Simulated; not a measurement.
# Simulated STM of Rh(110)-(1x2) missing row, part 2 of 2

Wanted: filled- and empty-state images of Rh(110)-(1x2) missing row.

Plane-wave DFT, PBE, built-in PAW (the session's first sound run).

So far, work function, upper face (eV): step 2 (relaxing the slab) 4.79; step 3 (band densities for the images) 4.80.

## (4) Varying the input

A run with a changed input: it repeats the earlier run that gave the images with kpoints.mp_grid.grid from [8, 22, 1] to [2, 6, 1]; its output block differs too.

File input.yaml:

```yaml
crystal:
  lattice:
    - [7.6, 0.0, 0.0]
    - [0.0, 2.6870057685, 0.0]
    - [0.0, 0.0, 22.374011537]
  atoms:
    - { symbol: Rh, position: [0.0, 0.0, 0.3799050513] }
    - { symbol: Rh, position: [0.5, 0.0, 0.3799050513] }
    - { symbol: Rh, position: [0.25, 0.5, 0.4399525256] }
    - { symbol: Rh, position: [0.75, 0.5, 0.4399525256] }
    - { symbol: Rh, position: [0.0, 0.0, 0.4980844145] }
    - { symbol: Rh, position: [0.5, 0.0, 0.5005636318] }
    - { symbol: Rh, position: [0.2523795998, 0.5, 0.5603307483] }
    - { symbol: Rh, position: [0.7476204002, 0.5, 0.5603307483] }
    - { symbol: Rh, position: [0.0, 0.0, 0.6140192087] }
kpoints:
  mp_grid: { grid: [2, 6, 1] }
hamiltonian:
  xc: pbe
scf:
  occupations: { method: fermi_dirac, width: 0.05 }
  convergence: { dr2_threshold: 1.0e-09 }
  n_extra_bands: 20
efield:
  axis: 3
  dipole_correction: true
  ramp_position: 0.97
  ramp_width: 0.06
output:
  band_densities: [{ e_range: [-0.4, 0] }, { e_range: [0, 0.4] }]
  write_potential: true
  write_density: true
  volumetric_format: npy
```

Launch:

```console
dft run input.yaml --threads 4 --pin off --max-ram 6144MiB --backend cpu --events-out ev --progress --plain --runs-dir out
```

Wall time 15 s (4 threads of Arm Neoverse V1, shared host); peak memory 1.2 GiB; 55 s of CPU time.

| quantity | this run | earlier run | difference |
| --- | --- | --- | --- |
| work function, upper face (eV) | 4.828 | 4.796 | 0.032 |
| work function, lower face (eV) | 4.602 | 4.574 | 0.028 |
| dipole along the normal (e·Å) | -0.02552 | -0.02505 | -4.6e-4 |
| decay constant at -0.4 V (Å⁻¹) | 1.232 | 1.208 | 0.023 |
| corrugation at -0.4 V, setpoint from 3.5 Å (Å) | 1.148 | 1.216 | -0.068 |
| decay constant at +0.4 V (Å⁻¹) | 1.216 | 1.208 | 0.0071 |
| corrugation at +0.4 V, setpoint from 3.5 Å (Å) | 1.852 | 1.545 | 0.31 |

What moves beyond 0.01 in its unit (for the dipole 0.5 % and 5e-5 e·Å, for corrugations under 0.1 Å a tenth of their size): corrugation at +0.4 V, setpoint from 3.5 Å (+0.307 Å), corrugation at -0.4 V, setpoint from 3.5 Å (-0.0682 Å), dipole along the normal (-0.000462 e·Å), work function, upper face (+0.032 eV) and work function, lower face (+0.0279 eV), among others.

The change shows in the results, which are not taken further.

## (5) Varying the input: efield.ramp_width = 0.04

Another changed input: it repeats the earlier run that gave the images with efield.ramp_width from 0.06 to 0.04; its output block differs too.

input.yaml: that of step 4 with these lines changed.

```diff
@@ -16,3 +16,3 @@
 kpoints:
-  mp_grid: { grid: [2, 6, 1] }
+  mp_grid: { grid: [8, 22, 1] }
 hamiltonian:
@@ -27,3 +27,3 @@
   ramp_position: 0.97
-  ramp_width: 0.06
+  ramp_width: 0.04
 output:
```

It took 2.1 min on 4 threads; peak memory 2.9 GiB.

Numbers from this step:

- dipole along the normal: -0.02506 e·Å

Tip height over the top atom over a1 and a2. Constant current at the density 2.353e-05 e/Å^3, sample bias -0.4 V.

Ten even steps from '0' (2.63 Å) to '9' (3.84 Å):
```
999987654321000012345678999
999987654321000012345678999
999987654321000012345678999
999987654321000012345678999
999987654321000012345678999
999987654321000012345678999
999987654321000012345678999
999987654321000012345678999
999987654321000012345678999
999987654321000012345678999
999987654321000012345678999
999987654321000012345678999
999987654321000012345678999
999987654321000012345678999
999987654321000012345678999
999987654321000012345678999
999987654321000012345678999
999987654321000012345678999
```
Columns: a1 from 0 to 0.963; rows upwards: a2 from 0 to 0.944.

Tip height over the top atom over a1 and a2. Constant current at the density 1.513e-05 e/Å^3, sample bias +0.4 V.

Values in Å, 12 rows by 16 columns, each cell a mean:
```
3.88 3.83 3.73 3.55 3.30 2.99 2.64 2.42 2.36 2.49 2.78 3.11 3.41 3.64 3.78 3.86
3.87 3.83 3.73 3.54 3.29 2.98 2.65 2.43 2.38 2.50 2.78 3.11 3.40 3.63 3.77 3.85
3.86 3.82 3.72 3.53 3.28 2.98 2.65 2.45 2.40 2.51 2.78 3.10 3.39 3.62 3.76 3.84
3.85 3.81 3.70 3.52 3.27 2.97 2.66 2.46 2.42 2.53 2.78 3.09 3.38 3.61 3.75 3.83
3.84 3.80 3.69 3.51 3.26 2.96 2.66 2.48 2.43 2.54 2.78 3.08 3.37 3.60 3.74 3.82
3.84 3.79 3.69 3.50 3.25 2.96 2.67 2.48 2.44 2.54 2.78 3.08 3.36 3.60 3.74 3.82
3.84 3.79 3.69 3.51 3.26 2.96 2.66 2.48 2.44 2.54 2.78 3.08 3.37 3.60 3.74 3.82
3.85 3.80 3.70 3.52 3.26 2.97 2.66 2.47 2.42 2.53 2.78 3.08 3.37 3.61 3.75 3.83
3.86 3.81 3.71 3.53 3.28 2.97 2.66 2.45 2.40 2.52 2.78 3.10 3.39 3.62 3.76 3.84
3.87 3.82 3.72 3.54 3.29 2.98 2.65 2.44 2.38 2.51 2.78 3.10 3.40 3.63 3.77 3.85
3.88 3.83 3.73 3.55 3.30 2.99 2.64 2.42 2.36 2.49 2.78 3.11 3.41 3.64 3.78 3.86
3.88 3.83 3.74 3.55 3.30 2.99 2.64 2.41 2.36 2.49 2.78 3.12 3.41 3.64 3.78 3.86
```
Columns: a1 from 0 to 0.963; rows upwards: a2 from 0 to 0.944.

| quantity | this run | earlier run | difference |
| --- | --- | --- | --- |
| work function, upper face (eV) | 4.796 | 4.796 | 7.0e-6 |
| work function, lower face (eV) | 4.574 | 4.574 | -7.8e-6 |
| dipole along the normal (e·Å) | -0.02506 | -0.02505 | -1.5e-6 |
| decay constant at -0.4 V (Å⁻¹) | 1.208 | 1.208 | 1.0e-6 |
| corrugation at -0.4 V, setpoint from 3.5 Å (Å) | 1.216 | 1.216 | -2.5e-7 |
| decay constant at +0.4 V (Å⁻¹) | 1.208 | 1.208 | -2.7e-6 |
| corrugation at +0.4 V, setpoint from 3.5 Å (Å) | 1.545 | 1.545 | 6.9e-7 |

Nothing in the table moves by 0.01 in its unit (for the dipole 0.5 % and 5e-5 e·Å).

## (6) Summary of results

| Item | Value |
| --- | --- |
| work function | 4.80 eV |
| filled states, sample bias -0.05 V, setpoint the mean density at 3.5 Å | corrugation 1.6 Å, highest over Rh |
| filled states, sample bias -0.4 V, setpoint the mean density at 3.5 Å | corrugation 1.2 Å, highest over Rh |
| filled states, sample bias -1.2 V, setpoint the mean density at 3.5 Å | corrugation 1.2 Å, highest over Rh |
| empty states, sample bias +0.05 V, setpoint the mean density at 3.5 Å | corrugation 1.5 Å, highest over Rh |
| empty states, sample bias +0.4 V, setpoint the mean density at 3.5 Å | corrugation 1.5 Å, highest over Rh |
| empty states, sample bias +1.2 V, setpoint the mean density at 3.5 Å | corrugation 1.5 Å, highest over Rh |

What this shows: The bright spots lie over Rh in the filled states and over Rh in the empty states, with corrugations from 1.2 to 1.6 Å. Between 3 and 5 Å the density falls as exp(−2κz) with κ from 1.07 to 1.25 Å⁻¹, so the current drops by a factor of 8.4 to 12 per ångström. Windows of 0.1 eV or less hold few states of the mesh, so their images are sensitive to sampling. The Tersoff-Hamann model takes an s-wave tip and leaves out forces between tip and sample. The in-plane cell was held at the value typed in, not relaxed. Spin-orbit coupling is left out, which matters for the bands of elements this heavy.

[Logs are printed without paths, hosts, clocks, repeated set-up lines and the standing remarks that a program may print on its own settings, such as how far it seeks lower states.]

[Hosts, paths, dates, database ids (printed as entryN), source tags and the programs' standing remarks are cut or masked in the printed files.]
